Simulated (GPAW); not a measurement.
# Sc2CCl2 MXene monolayer: work function by functional and basis, part 3 of 3

Aim: the work function of both faces of Sc2CCl2 MXene monolayer, and its spread over functionals and bases. Where a layer proves gapped, the work function hangs on where the smearing puts the Fermi level, and the band edges take its place.

GPAW 26.7.0; GPAW, PAW setups; layer in a repeated cell with vacuum, relaxation of atoms and in-plane cell (the session's first sound run).

So far, upper work function (eV): step 3 (the slab's potential, PBE, GPAW) 5.52; step 6 (LDA) 5.80; step 7 (GPAW, PAW setups) 5.90; step 8 (revPBE) 5.41; step 9 (mode fd, grid spacing 0.18 Å, PBE, GPAW) 5.52.

### Step 10. Atomic orbitals: mode = "lcao"

Level of this step: GPAW, PAW setups; slab in vacuum (GPAW).

Atom-centred orbitals end a few angstrom from the surface, which tests how much the density's tail matters.

Contents of run.py:

```python
import json
import numpy as np
from ase import Atoms
from gpaw import GPAW

slab = Atoms(
    ['Cl', 'Sc', 'C', 'Sc', 'Cl'],
    positions=[
        [-0.00000, 1.98702, 9.00000],
        [1.72081, 0.99351, 10.67011],
        [0.00000, 0.00000, 11.90014],
        [-0.00000, 1.98702, 13.13018],
        [1.72081, 0.99351, 14.80029]],
    cell=[[3.44162, -0.0, 0.0], [-1.72081, 2.98053, 0.0], [0.0, 0.0, 23.8003]],
    pbc=[True, True, False])

slab.calc = GPAW(mode='lcao', basis='dzp', h=0.18, xc='PBE', kpts={'size': (12, 12, 1), 'gamma': True},
                 occupations={'name': 'fermi-dirac', 'width': 0.05}, nbands='120%',
                 convergence={'density': 1e-05}, maxiter=200,
                 poissonsolver={'dipolelayer': 'xy'},
                 symmetry={'tolerance': 1e-3}, txt='slab.txt')
result = {}
energy = slab.get_potential_energy()
fermi = slab.calc.get_fermi_level()
v = slab.calc.get_electrostatic_potential().mean((0, 1)) - fermi
n = slab.calc.get_pseudo_density().mean((0, 1))
L = slab.cell[2, 2]
z = np.arange(len(v)) * L / len(v)
low, high = slab.positions[:, 2].min(), slab.positions[:, 2].max()
below, above = np.interp([low - 6.8, high + 6.8], z, v)
slopes = [np.interp(x, z, np.gradient(v, z)) for x in (low - 6.8, high + 6.8)]
eps = np.array([[slab.calc.get_eigenvalues(k, s) for k in range(len(slab.calc.get_ibz_k_points()))]
                for s in range(slab.calc.get_number_of_spins())]) - fermi
top, bottom = eps[eps < 0].max(), eps[eps > 0].min()
dipole = slab.get_dipole_moment()[2]
print(f'energy {energy:.4f} eV, Fermi level {fermi:.4f} eV, dipole {dipole:.5f} e A')
print(f'potential 6.8 A off the faces, from the Fermi level: lower {below:.4f} eV, upper {above:.4f} eV')
print(f'slope of the potential there: lower {slopes[0]:.5f}, upper {slopes[1]:.5f} eV/A')
print(f'nearest levels on the mesh: {top:.4f} and {bottom:.4f} eV')
print('magnetic moment', round(slab.get_magnetic_moment(), 3))
result.update(energy=energy, fermi=fermi, dipole=dipole, below=below, above=above, slopes=slopes, edges=[top, bottom],
              z=z.tolist(), v=v.tolist(), n=n.tolist(), positions=slab.positions.tolist(),
              forces=slab.get_forces(apply_constraint=False).tolist(), moments=slab.get_magnetic_moments().tolist())
json.dump(result, open('result.json', 'w'))
```

Command:

```
OMP_NUM_THREADS=1 OPENBLAS_NUM_THREADS=1 python run.py
```

The program printed:

```text
energy -28.9394 eV, Fermi level -5.6046 eV, dipole -0.00017 e A
potential 6.8 A off the faces, from the Fermi level: lower 5.6032 eV, upper 5.6061 eV
slope of the potential there: lower 0.00000, upper 0.00000 eV/A
nearest levels on the mesh: -0.4340 and 0.4330 eV
magnetic moment 0.0
```

Run time: 3.7 min. Hardware: 1 thread of Intel Xeon Platinum 8559C (Emerald Rapids), shared host; peak memory 0.31 GiB.

This step gave:

| Property | Result |
| --- | --- |
| levels nearest the Fermi level on the mesh | -0.4340, 0.4330 eV from the Fermi level |
| upper work function | 5.606 eV |
| lower work function | 5.603 eV |
| upper ionisation energy | 6.040 eV |

The highest filled level lies 0.434 eV under the Fermi level, so the ionisation energy from the upper face is 5.606 + 0.434 = 6.040 eV, against 5.965 eV in the base run.

### Step 11. The ladder

Times are for 1 thread of Intel Xeon Platinum 8559C (Emerald Rapids), shared host. Results by setting:

```
no.         run  upper ionisation energy (eV)     time  memory (GiB)
  1          pw                         5.965     51 s          0.29
  2        RPBE                         5.879     52 s          0.29
  3  optPBE vdW                         6.209     63 s           0.5
  4         LDA                         6.196     51 s          0.29
  5     vdW DF2                         6.414     68 s           0.5
  6      revPBE                         5.872     51 s          0.29
  7          fd                         5.967  2.6 min          0.68
  8        lcao                         6.040  3.7 min          0.31
```

### Step 12. Side by side

Results and costs are gathered.

This step: comparison of work functions, dipole and cost (GPAW 26.7.0).

Ladder, by row:

```
      step  code  work function, upper (eV)  work function, lower (eV)  dipole (e Å)  wall time (s)  peak memory (GiB)  threads
        pw  GPAW                      5.516                      5.513      -1.33e-4          51.29               0.29        1
      RPBE  GPAW                      5.408                      5.405      -1.33e-4          52.03               0.29        1
optPBE-vdW  GPAW                       5.73                      5.727      -1.33e-4          62.66                0.5        1
       LDA  GPAW                      5.796                      5.793      -1.32e-4          50.62               0.29        1
   vdW-DF2  GPAW                      5.898                      5.895      -1.33e-4          67.69                0.5        1
    revPBE  GPAW                      5.407                      5.404      -1.33e-4          51.14               0.29        1
        fd  GPAW                      5.518                      5.515      -1.68e-4          157.8               0.68        1
      lcao  GPAW                      5.606                      5.603      -1.68e-4          224.8               0.31        1
```

### Step 13. A changed run

One more run, with changed settings.

This step: GPAW, PAW setups; slab in vacuum (GPAW 26.7.0).

Changes to run.py since step 10:

```diff
@@ -3,3 +3,3 @@
 from ase import Atoms
-from gpaw import GPAW
+from gpaw import GPAW, PW
 
@@ -16,5 +16,5 @@
 
-slab.calc = GPAW(mode='lcao', basis='dzp', h=0.18, xc='PBE', kpts={'size': (12, 12, 1), 'gamma': True},
-                 occupations={'name': 'fermi-dirac', 'width': 0.05}, nbands='120%',
-                 convergence={'density': 1e-05}, maxiter=200,
+slab.calc = GPAW(mode=PW(500), xc='PBE', kpts={'size': (12, 12, 1), 'gamma': True},
+                 occupations={'name': 'fermi-dirac', 'width': 0.05}, nbands='160%',
+                 convergence={'density': 1e-05}, maxiter=50,
                  poissonsolver={'dipolelayer': 'xy'},
@@ -29,4 +29,4 @@
 low, high = slab.positions[:, 2].min(), slab.positions[:, 2].max()
-below, above = np.interp([low - 6.8, high + 6.8], z, v)
-slopes = [np.interp(x, z, np.gradient(v, z)) for x in (low - 6.8, high + 6.8)]
+below, above = np.interp([low - 1.0, high + 1.0], z, v)
+slopes = [np.interp(x, z, np.gradient(v, z)) for x in (low - 1.0, high + 1.0)]
 eps = np.array([[slab.calc.get_eigenvalues(k, s) for k in range(len(slab.calc.get_ibz_k_points()))]
@@ -36,3 +36,3 @@
 print(f'energy {energy:.4f} eV, Fermi level {fermi:.4f} eV, dipole {dipole:.5f} e A')
-print(f'potential 6.8 A off the faces, from the Fermi level: lower {below:.4f} eV, upper {above:.4f} eV')
+print(f'potential 1.0 A off the faces, from the Fermi level: lower {below:.4f} eV, upper {above:.4f} eV')
 print(f'slope of the potential there: lower {slopes[0]:.5f}, upper {slopes[1]:.5f} eV/A')
```

The program printed:

```text
energy -29.9881 eV, Fermi level -1.4801 eV, dipole -0.00013 e A
potential 1.0 A off the faces, from the Fermi level: lower 4.0594 eV, upper 4.0623 eV
slope of the potential there: lower -5.10891, upper 5.10911 eV/A
nearest levels on the mesh: -0.4484 and 0.4444 eV
magnetic moment 0.0
```

Run time: 51 s. Hardware: 1 thread; peak memory 0.29 GiB.

The run finished. A setting was moved off its sound value on purpose, so it serves as a test and not as the result.

The fault put into the input: the potential probed 1 A off the face (probe = 1.0).

### Step 14. Outcome

| Item | Value |
| --- | --- |
| work function, both faces (Fermi level placed in the gap by the smearing) | 5.52 eV |
| ionisation energy from the upper face (highest filled level on the mesh) | 5.96 eV |
| electron affinity from the upper face (lowest empty Kohn-Sham level on the mesh) | 5.07 eV |
| dipole along the normal | -1.3e-4 e Å |

**Reading.** With plane waves and PBE the ionisation energy from the upper face is 5.96 eV and the Kohn-Sham electron affinity 5.07 eV. The levels nearest the Fermi level on the mesh lie 0.893 eV apart, so the slab is gapped there: the smearing puts the Fermi level inside the gap, and from either face the ionisation energy is the work function plus 0.45 eV. Both are Kohn-Sham levels on the mesh, and semilocal gaps are too small, so the affinity tends to come out too large and the ionisation energy too small. Work functions of a gapped slab move with the place of the Fermi level in the gap; over the runs without a planted fault the highest filled level on the mesh lies 5.87 (revPBE) to 6.41 eV (vdW-DF2) under the upper vacuum level. The starting lattice was a guess from atomic radii; the relaxation moved it by 7 %. The layer's cell and atoms come from the relaxation; spin-orbit coupling and temperature are left out.

[Logs are printed without paths, hosts, clocks, repeated set-up lines and the standing remarks that a program may print on its own settings, such as how far it seeks lower states.]

[Hosts, paths, dates, database ids (printed as entryN), source tags and the programs' standing remarks are cut or masked in the printed files.]
